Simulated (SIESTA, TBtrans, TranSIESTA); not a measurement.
# Green-function transport: 5 atomic layers of ZnSe(001), Se-terminated, between Ag(100) leads, part 6 of 6

Which level of theory is enough for the transmission of 5 atomic layers of ZnSe(001), Se-terminated, between Ag(100) leads? The current runs along the third cell vector; the first and last atoms are layers of the leads.

SIESTA 5.4.2, TranSIESTA 5.4.2 and TBtrans 5.4.2; PBE, numerical atomic orbitals (DZP), PseudoDojo norm-conserving files converted to PSML; other levels are named step by step (the session's first sound run).

So far, transmission at the Fermi level: step 4 (transmission at zero bias, case PBE, DZP) 0.0664; step 6 (T(E) at 0 V, case energy shift 0.02 Ry) 0.0595; step 8 (T(E) at 0 V, case two zetas on s and p semicore shells) 0.0707; step 10 (T(E) at 0 V, case basis DZ) 0.0949; step 12 (transmission at zero bias, case functional LDA) 0.0818.

## 15. The junction at zero bias, case PBE0 asked for

This step: PBE0 asked for; the program keeps three quarters of PBE exchange and adds no exact exchange, numerical atomic orbitals (DZP), PseudoDojo norm-conserving files converted to PSML; open system by non-equilibrium Green functions (TranSIESTA 5.4.2).

System of this step: 5 atomic layers of ZnSe(001), Se-terminated, between Ag(100) leads. The cell holds 31 atoms: 26 Ag, 3 Se and 2 Zn. Its edges and angles: a = 4.150 Å, b = 4.150 Å, c = 34.072 Å, α = 90.0°, β = 90.0°, γ = 90.0°. Regions: left electrode layer, 8 atoms (8 Ag); scattering region, 15 atoms (10 Ag, 3 Se and 2 Zn); right electrode layer, 8 atoms (8 Ag). The structure's axis is c.

Changed here: PBE0 asked for. The pseudopotentials stay those of the first functional, a mismatch that the program tolerates. The electrode was run again at this level first.

DEV.fdf

```
SystemLabel DEV
NumberOfAtoms 31
NumberOfSpecies 3
%block ChemicalSpeciesLabel
  1 47 Ag
  2 34 Se
  3 30 Zn
%endblock ChemicalSpeciesLabel
LatticeConstant 1.0 Ang
%block LatticeVectors
  4.150000 0.000000 0.000000
  0.000000 4.150000 0.000000
  0.000000 0.000000 34.072025
%endblock LatticeVectors
AtomicCoordinatesFormat Ang
%block AtomicCoordinatesAndAtomicSpecies
  0.000000 0.000000 1.037500 1
  2.075000 2.075000 1.037500 1
  2.075000 0.000000 3.112500 1
  0.000000 2.075000 3.112500 1
  0.000000 0.000000 5.187500 1
  2.075000 2.075000 5.187500 1
  2.075000 0.000000 7.262500 1
  0.000000 2.075000 7.262500 1
  0.000000 0.000000 9.337500 1
  2.075000 2.075000 9.337500 1
  2.075000 0.000000 11.412500 1
  0.000000 2.075000 11.412500 1
  0.000000 0.000000 13.186556 2
  2.075000 0.000000 14.592534 3
  2.075000 2.075000 15.998512 2
  0.000000 2.075000 17.404490 3
  0.000000 0.000000 18.810468 2
  2.075000 0.000000 20.584525 1
  0.000000 2.075000 20.584525 1
  0.000000 0.000000 22.659525 1
  2.075000 2.075000 22.659525 1
  2.075000 0.000000 24.734525 1
  0.000000 2.075000 24.734525 1
  0.000000 0.000000 26.809525 1
  2.075000 2.075000 26.809525 1
  2.075000 0.000000 28.884525 1
  0.000000 2.075000 28.884525 1
  0.000000 0.000000 30.959525 1
  2.075000 2.075000 30.959525 1
  2.075000 0.000000 33.034525 1
  0.000000 2.075000 33.034525 1
%endblock AtomicCoordinatesAndAtomicSpecies
XC.Functional GGA
XC.Authors PBE0
PAO.BasisSize DZP
PAO.EnergyShift 0.01 Ry
PAO.SplitNorm 0.15
Mesh.Cutoff 300 Ry
ElectronicTemperature 300 K
Spin non-polarized
MaxSCFIterations 50
SCF.MustConverge true
SCF.DM.Tolerance 0.002
SCF.H.Tolerance 0.03 eV
TS.SCF.DM.Tolerance 0.0001
TS.SCF.H.Tolerance 2.205e-04 Ry
SCF.Mixer.Method Pulay
SCF.Mixer.Weight 0.05
SCF.Mixer.History 10
WriteMullikenPop 1
%block kgrid.MonkhorstPack
  6 0 0 0.0
  0 6 0 0.0
  0 0 2 0.0
%endblock kgrid.MonkhorstPack
%block TS.Elecs
  Left
  Right
%endblock TS.Elecs
%block TS.Elec.Left
  HS ELEC.TSHS
  DM-init bulk
  chemical-potential Left
  semi-inf-direction -A3
  electrode-position 1
  bulk true
  Eta 0.0001 eV
  Out-of-core true
  tbt.Out-of-core false
%endblock TS.Elec.Left
%block TS.Elec.Right
  HS ELEC.TSHS
  DM-init bulk
  chemical-potential Right
  semi-inf-direction +A3
  electrode-position end -1
  bulk true
  Eta 0.0001 eV
  Out-of-core true
  tbt.Out-of-core false
%endblock TS.Elec.Right
%block TS.ChemPots
  Left
  Right
%endblock TS.ChemPots
%block TS.ChemPot.Left
  mu V/2
  contour.eq
    begin
      C-Left
      T-Left
    end
%endblock TS.ChemPot.Left
%block TS.Contour.C-Left
  part circle
  from -150.0 eV + V/2 to -10 kT + V/2
  points 40
  method g-legendre
%endblock TS.Contour.C-Left
%block TS.Contour.T-Left
  part tail
  from prev to inf
  points 10
  method g-fermi
%endblock TS.Contour.T-Left
%block TS.ChemPot.Right
  mu -V/2
  contour.eq
    begin
      C-Right
      T-Right
    end
%endblock TS.ChemPot.Right
%block TS.Contour.C-Right
  part circle
  from -150.0 eV - V/2 to -10 kT - V/2
  points 40
  method g-legendre
%endblock TS.Contour.C-Right
%block TS.Contour.T-Right
  part tail
  from prev to inf
  points 10
  method g-fermi
%endblock TS.Contour.T-Right
TS.Elecs.Neglect.Principal true
TS.Contours.Eq.Pole 2.5 eV
%block TS.Contours.nEq
  neq
%endblock TS.Contours.nEq
%block TS.Contour.nEq.neq
  part line
  from -|V|/2 - 5 kT to |V|/2 + 5 kT
  delta 0.02 eV
  method mid-rule
%endblock TS.Contour.nEq.neq
Diag.ParallelOverK true
SaveElectrostaticPotential true
DM.UseSaveDM true
SolutionMethod transiesta
TS.Voltage 0 eV
TS.SCF.dQ.Converge false
TS.Contours.nEq.Eta 0.005 eV
```

Started as:

```sh
$ OMP_NUM_THREADS=1 mpirun -n 4 siesta DEV.fdf > dzp.v0.scf0.out
```

What it wrote:

```text
[set-up: chosen lines alone; mixer, timer, moment and ruler lines and repeats of a warning are left out throughout]
                           *  WELCOME TO SIESTA  *
reinit: Reading from file DEV.fdf
reinit: System Label: DEV
Semicore shell(s) with  8 electrons included in the valence for Ag
Semicore shell(s) with 10 electrons included in the valence for Se
Semicore shell(s) with  8 electrons included in the valence for Zn
# WARNING: This information might be incomplete!
siesta: System type = bulk
initatomlists: Number of atoms, orbitals, and projectors:     31   586   558
redata: Spin configuration                          = none
redata: Mesh Cutoff                                 =   300.0000 Ry
redata: Max. number of SCF Iter                     =       50
Total number of electrons:   582.000000
siesta: k-grid: Number of k-points = 46
Electrode: Left has very few k-points in the semi-infinite direction, at least 20 is recommended.
ts: Voltage                                         =    0.0000 Volts
ts: Electronic temperature                          =  300.000000 K
ts: Solution method                                 =    BTD
ts:           >> Electrodes <<
ts: >> Left
ts:   Semi-infinite direction for electrode         = negative wrt. E3
ts:   Chemical shift                                =    0.000000 eV
ts:   Electronic temperature                        =  300.000000 K
ts:   Bulk H, S in electrode region                 =    T
ts: >> Right
ts:   Semi-infinite direction for electrode         = positive wrt. E3
ts:   Chemical shift                                =    0.000000 eV
ts:   Electronic temperature                        =  300.000000 K
ts:   Bulk H, S in electrode region                 =    T
ts:            >> Residual contour <<
ts:    Number of poles                              =   16
ts:          >> Equilibrium contour <<
 Left principal cell is perfect!
 Right principal cell is perfect!
Attempting to read DM, EDM from TSDE file... Failed...
Attempting to read DM from file... Failed...
transiesta: Initialization run using siesta
InitMesh: MESH = 48 x 48 x 360 = 829440
InitMesh: Mesh cutoff (required, used) =   300.000   308.540 Ry
[...]
iscf     Eharris(eV)        E_KS(eV)     FreeEng(eV)     dDmax    Ef(eV) dHmax(eV)
   scf:    1  -119928.491890  -124225.216458  -124225.258868  4.579899  5.423236459.231155
   scf:    2    50587.762374   -70615.482877   -70615.541522  4.428480  0.962513**********
   scf:    3  -132549.243967  -123854.194045  -123854.286453  4.331423  4.869876351.085406
   scf:    4  -126528.424365  -125795.158202  -125795.209490  1.561407  4.141524 57.299169
   scf:    5  -126169.494199  -126017.031553  -126017.060700  1.393288  3.724327 51.929296
   scf:    6  -126082.505818  -126101.463082  -126101.502162  0.876539  2.919011115.423361
   scf:    7  -126138.663907  -126144.838629  -126144.870080  0.709241  1.887821147.576844
   scf:    8  -126138.593185  -126153.733220  -126153.766878  0.358371  1.284827151.903818
   scf:    9  -126356.917051  -126287.803452  -126287.826368  0.390707  0.177290 55.759838
   scf:   10  -126312.343865  -126306.916518  -126306.934146  0.161548 -0.173122  8.983950
   scf:   11  -126306.790213  -126307.613352  -126307.635416  0.042925 -0.282205  6.834593
   scf:   12  -126305.853443  -126306.907817  -126306.931814  0.025969 -0.339742 13.571638
   scf:   13  -126308.466983  -126308.089229  -126308.110857  0.020123 -0.259789  2.578251
   scf:   14  -126308.072618  -126308.099719  -126308.122174  0.007040 -0.289168  3.526129
   scf:   15  -126308.146787  -126308.186647  -126308.208609  0.015261 -0.293711  1.115479
   scf:   16  -126308.194382  -126308.193085  -126308.215281  0.003949 -0.302483  0.701695
   scf:   17  -126308.200571  -126308.197838  -126308.220010  0.001486 -0.303130  0.320503
   scf:   18  -126308.196260  -126308.197629  -126308.219856  0.006064 -0.311903  0.607508
   scf:   19  -126308.200676  -126308.200269  -126308.222427  0.002856 -0.315161  0.243937
   scf:   20  -126308.199776  -126308.200279  -126308.222550  0.001234 -0.320553  0.087266
   scf:   21  -126308.201092  -126308.200814  -126308.223081  0.003922 -0.327721  0.012093
   scf:   22  -126308.200811  -126308.200815  -126308.223094  0.000521 -0.329456  0.012353
SCF Convergence by DM+H criterion
max |DM_out - DM_in|         :     0.0005205868
max |H_out - H_in|      (eV) :     0.0123532496
SCF cycle converged after 22 iterations
[...]
*  WELCOME TO TRANSIESTA  *
[...]
transiesta: Initializing bulk DM in electrodes.
[...]
transiesta: Charge distribution, target =    582.00000
Total charge                  [Q]  :    581.97227
Device                        [D]  :    277.54701
Left                          [E1] :   151.53263
Left                 / device [C1] :     0.42554
Right                         [E2] :   151.53263
Right                / device [C2] :     0.46709
Other                         [O]  :      0.46737
Excess charge                [dQ]  : -2.77350E-02
ts-q:         D        E1        C1        E2        C2         dQ
ts-q:   277.513   151.533     0.471   151.533     0.553  0.687E-01
[...]
iscf     Eharris(eV)        E_KS(eV)     FreeEng(eV)     dDmax    Ef(eV) dHmax(eV)
[... further lines left out ...]
ts-q:   277.544   151.533     0.486   151.533     0.491  0.544E-01
ts-scf:    4  -147907.859335  -147905.699459  -147905.699459  0.018297 -0.329456  0.768284
ts-q:   277.539   151.533     0.461   151.533     0.472  0.523E-02
ts-scf:    5  -147904.569027  -147905.160173  -147905.160173  0.004956 -0.329456  0.277701
ts-q:   277.542   151.533     0.454   151.533     0.462 -0.944E-02
ts-scf:    6  -147904.771245  -147904.973182  -147904.973182  0.002167 -0.329456  0.321173
ts-q:   277.544   151.533     0.455   151.533     0.474  0.641E-02
ts-scf:    7  -147905.452462  -147905.206222  -147905.206222  0.002311 -0.329456  0.096494
ts-q:   277.545   151.533     0.447   151.533     0.453 -0.217E-01
ts-scf:    8  -147904.562981  -147904.900946  -147904.900946  0.004417 -0.329456  0.436208
ts-q:   277.545   151.533     0.457   151.533     0.496  0.308E-01
ts-scf:    9  -147906.389525  -147905.630877  -147905.630877  0.008331 -0.329456  0.646375
ts-q:   277.546   151.533     0.444   151.533     0.456 -0.219E-01
ts-scf:   10  -147904.241894  -147904.970633  -147904.970633  0.008148 -0.329456  0.301868
ts-q:   277.545   151.533     0.453   151.533     0.471  0.157E-02
ts-scf:   11  -147905.596644  -147905.273229  -147905.273229  0.003096 -0.329456  0.058187
ts-q:   277.545   151.533     0.450   151.533     0.469 -0.262E-02
ts-scf:   12  -147905.089718  -147905.183555  -147905.183555  0.000685 -0.329456  0.005539
ts-q:   277.545   151.533     0.450   151.533     0.471 -0.173E-02
ts-scf:   13  -147905.215086  -147905.198902  -147905.198902  0.000288 -0.329456  0.036821
ts-q:   277.545   151.533     0.450   151.533     0.469 -0.276E-02
ts-scf:   14  -147905.173200  -147905.186564  -147905.186564  0.000252 -0.329456  0.000999
ts-q:   277.545   151.533     0.450   151.533     0.469 -0.275E-02
ts-scf:   15  -147905.187259  -147905.186909  -147905.186909  0.000016 -0.329456  0.001554
SCF Convergence by DM+H criterion
max |DM_out - DM_in|         :     0.0000164412
max |H_out - H_in|      (eV) :     0.0015539030
     Q(TS) - Q(dev)          :    -0.0027536860
SCF cycle converged after 15 iterations
[...]
siesta: E_KS(eV) =          -126308.1630
[...]
Max    1.041569    constrained
[...]
Max    1.041569    constrained
[...]
transiesta: Charge distribution, target =    582.00000
Total charge                  [Q]  :    581.99725
Device                        [D]  :    277.54537
Left                          [E1] :   151.53263
Left                 / device [C1] :     0.44995
Right                         [E2] :   151.53263
Right                / device [C2] :     0.46930
Other                         [O]  :      0.46737
Excess charge                [dQ]  : -2.75369E-03
[...]
siesta: Final energy (eV):
siesta:  Band Struct. =  -17293.844060
siesta:       Kinetic =   47713.460265
siesta:       Hartree =   48319.764933
siesta:         Edftu =       0.000000
siesta:       Eso     =       0.000000
siesta:    Ext. field =       0.000000
siesta:         Exch. =  -13732.423893
siesta:         Corr. =   -1059.991999
siesta:     Bulk bias =       0.000000
siesta:   Exch.-corr. =  -14792.415892
siesta:  Ion-electron = -149227.425881
siesta:       Ion-ion =  -58321.546465
siesta:       Ekinion =       0.000000
siesta: D3 dispersion =       0.000000
siesta:         Total = -126308.163040
ts:         E-dN  =       0.000000
ts:     Band Stru =   -8470.865033
ts:       Kinetic =   25337.807269
ts:      Ion-elec = -148448.796754
ts:         Total = -147905.186909
siesta:         Fermi =      -0.329456
siesta: Atomic forces (eV/Ang):
siesta:      1   -0.000000   -0.000000   -0.003148
siesta:      2    0.000000    0.000000   -0.003153
siesta:      3   -0.000000   -0.000000   -0.007245
siesta:      4   -0.000000    0.000000   -0.007323
siesta:      5    0.000000   -0.000000    0.019691
siesta:      6   -0.000000    0.000000    0.044282
siesta:      7   -0.000000   -0.000000    0.196209
siesta:      8    0.000000    0.000000    0.236537
siesta:      9    0.000000    0.000000    0.019305
siesta:     10    0.000000   -0.000000   -0.073738
siesta:     11   -0.000000    0.000000   -0.549747
siesta:     12    0.000000    0.000002    0.014711
siesta:     13    0.000000   -0.000003    1.041569
siesta:     14    0.000000    0.000002    0.321194
siesta:     15    0.000000   -0.000000    0.000964
siesta:     16   -0.000000    0.000000   -0.311353
siesta:     17    0.000000   -0.000007   -1.026361
siesta:     18   -0.000000    0.000000   -0.017425
siesta:     19   -0.000000    0.000005    0.547226
siesta:     20    0.000000    0.000000   -0.008325
siesta:     21    0.000000   -0.000000    0.052362
siesta:     22    0.000000    0.000000    0.053690
siesta:     23    0.000000   -0.000000    0.070833
siesta:     24    0.000000   -0.000000   -0.285820
siesta:     25   -0.000000    0.000000   -0.358815
siesta:     26   -0.000000   -0.000000    0.018615
siesta:     27   -0.000000    0.000000    0.030868
siesta:     28    0.000000   -0.000000    0.007891
siesta:     29   -0.000000    0.000000    0.008677
siesta:     30    0.000000    0.000000    0.003489
siesta:     31    0.000000    0.000000    0.003487
siesta: ----------------------------------------
siesta:    Tot    0.000000   -0.000000    0.039147
[...]
WARNING: BASIS_ENTHALPY and BASIS_HARRIS_ENTHALPY files are deprecated. They will be removed in future releases.
[...]
Mulliken Atomic Populations:
Atom #   charge [q] valence [e]  Species
     1    -0.000000   19.000000  Ag
     2     0.000000   19.000000  Ag
     3    -0.000000   19.000000  Ag
     4    -0.000000   19.000000  Ag
     5    -0.000276   19.000276  Ag
     6    -0.001140   19.001140  Ag
     7     0.004692   18.995308  Ag
     8     0.005438   18.994562  Ag
     9    -0.039859   19.039859  Ag
    10    -0.024106   19.024106  Ag
    11    -0.005561   19.005561  Ag
    12     0.056657   18.943343  Ag
    13    -0.247473   16.247473  Se
    14     0.443216   19.556784  Zn
    15    -0.380656   16.380656  Se
    16     0.443218   19.556782  Zn
    17    -0.247453   16.247453  Se
    18     0.056740   18.943260  Ag
    19    -0.005754   19.005754  Ag
    20    -0.034946   19.034946  Ag
    21    -0.013909   19.013909  Ag
    22    -0.002411   19.002411  Ag
    23    -0.002699   19.002699  Ag
    24     0.000467   18.999533  Ag
    25    -0.001976   19.001976  Ag
    26     0.000122   18.999878  Ag
    27     0.000422   18.999578  Ag
    28     0.000000   19.000000  Ag
    29     0.000001   18.999999  Ag
    30    -0.000000   19.000000  Ag
    31     0.000000   19.000000  Ag
--------------------
 Total     0.002754
[...]
Job completed
Job completed
```

Run time: 7.7 min. Hardware: 4 MPI ranks of Arm Neoverse V1, shared host; peak memory 1.3 GiB.

The run finished; it serves as a test, and its numbers are not taken as the result.

The two runs compared:

| quantity | this run | sound run | difference |
| --- | --- | --- | --- |
| excess charge of the open region (e) | -0.00275 | 0.0028 | -0.00555 |

## 16. T(E) at 0 V, case PBE0 asked for

This step: PBE0 asked for; the program keeps three quarters of PBE exchange and adds no exact exchange, numerical atomic orbitals (DZP), PseudoDojo norm-conserving files converted to PSML; open system by non-equilibrium Green functions (TBtrans 5.4.2).

TBT.fdf

```
TS.Voltage 0 eV
%block TBT.k
  12 0 0 0.0
  0 12 0 0.0
  0 0 1 0.0
%endblock TBT.k
%block TBT.Contour.line
  from -1.02 eV to 1.02 eV
  delta 0.04 eV
  method mid-rule
%endblock TBT.Contour.line
TBT.T.Bulk true
TBT.DOS.Gf true
TBT.T.Eig 0
TBT.Elecs.Eta 0.0001 eV
%include DEV.fdf
```

Started as:

```sh
$ OMP_NUM_THREADS=1 mpirun -n 4 tbtrans TBT.fdf > dzp.v0.tbt0.out
```

What it wrote:

```text
[set-up: chosen lines alone; mixer, timer, moment and ruler lines and repeats of a warning are left out throughout]
                           *  WELCOME TO TBtrans  *
reinit: Reading from file TBT.fdf
reinit: System Label: DEV
tbt: Number of transport k-points = 74
tbt: Electronic temperature (reference)             =  300.0000 K
tbt: No applied bias
tbt:           >> Electrodes <<
tbt: >> Left
tbt:   Chemical shift                               =    0.000000 eV
tbt:   Electronic temperature                       =  300.000000 K
tbt:   Electrode self-energy imaginary Eta          =  0.1000E-03 eV
tbt: >> Right
tbt:   Chemical shift                               =    0.000000 eV
tbt:   Electronic temperature                       =  300.000000 K
tbt:   Electrode self-energy imaginary Eta          =  0.1000E-03 eV
ts:              >> TBtrans contour <<
 Left principal cell is perfect!
 Right principal cell is perfect!
Region (15): [A]-device
  [ 9 -- 23 ]
  [ 1 -- 8 ]
  [ 9 -- 14 ]
  [ 24 -- 31 ]
  [ 17 -- 23 ]
Region (3): [TRI] device region
tbt: [memory] sum of electrode and sparse: 11.087 MB
tbt: Estimated file size of DEV.TBT.nc: 8.489 MB
[...]
Currents (ensure entire Fermi function window):
Left -> Right, V [V] / I [A]:  0.00000     V /  0.00000     A
Left -> Right, V [V] / P [W]:  0.00000     V /  0.00000     W
```

It took 6.6 min on 4 MPI ranks; peak memory 0.22 GiB.

The run finished; it serves as a test, and its numbers are not taken as the result.

Side by side:

| quantity | this run | sound run | difference |
| --- | --- | --- | --- |
| transmission at the Fermi level | 0.13588 | 0.066423 | 0.0695 |
| open channels of the lead | 1.8137 | 1.8397 | -0.0260 |
| conductance (G₀) | 0.13728 | 0.066503 | 0.0708 |
| conductance per area (S/m²) | 6.176e13 | 2.992e13 | 3.2e13 |

One result that differs is the conductance, 0.137 G₀ against 0.0665 G₀.

## 17. What came out

```
conductance, PBE, DZP                             : 0.0665 G₀
conductance, energy shift 0.02 Ry                 : 0.0596 G₀
conductance, two zetas on s and p semicore shells : 0.0708 G₀
conductance, basis DZ                             : 0.0949 G₀
conductance, functional LDA                       : 0.0819 G₀
```

**Reading.** The conductance is 0.0665 G0 by PBE, DZP and spans 0.0596 (energy shift 0.02 Ry) to 0.0949 G0 (basis DZ) over the 5 levels of the ladder counted here; side tests aren't counted. So the choice matters moderately. In the case PBE, DZP the junction passes 3.6 % of what the lead's channels allow. Among rungs that give a conductance the cost spans 33 to 100 core-minutes on shared hosts, where costs within about 30 % count as alike and the number of cycles enters too; among the ladder's rungs the cheapest within 10 % of the conductance by PBE, DZP is PBE, DZP, a match at the Fermi level that need not hold over the whole curve. The geometry stands as built, unrelaxed; at zero bias the first case bears forces up to 0.63 eV/Å on atoms away from the electrode layers. The transverse mesh and the energy step were not refined, so the conductance is not shown to be converged. TranSIESTA warns that the electrodes have fewer than the 20 k-points along the current that it recommends. The barrier is strained to the lead's lattice, with one termination and registry; semilocal functionals give it too small a gap. Of the session's 19 records, 4 are not shown: repeated electrode runs and relaxations, cycles of the same form as earlier ones, some side tests of settings, or summaries that rest on unsound runs.

[Logs are printed without paths, hosts, clocks, repeated set-up lines and the standing remarks that a program may print on its own settings, such as how far it seeks lower states.]

[Hosts, paths, dates, database ids (printed as entryN), source tags and the programs' standing remarks are cut or masked in the printed files.]

[The hand estimate by Mott's formula is printed only where it lies within 25 % of the full integral.]
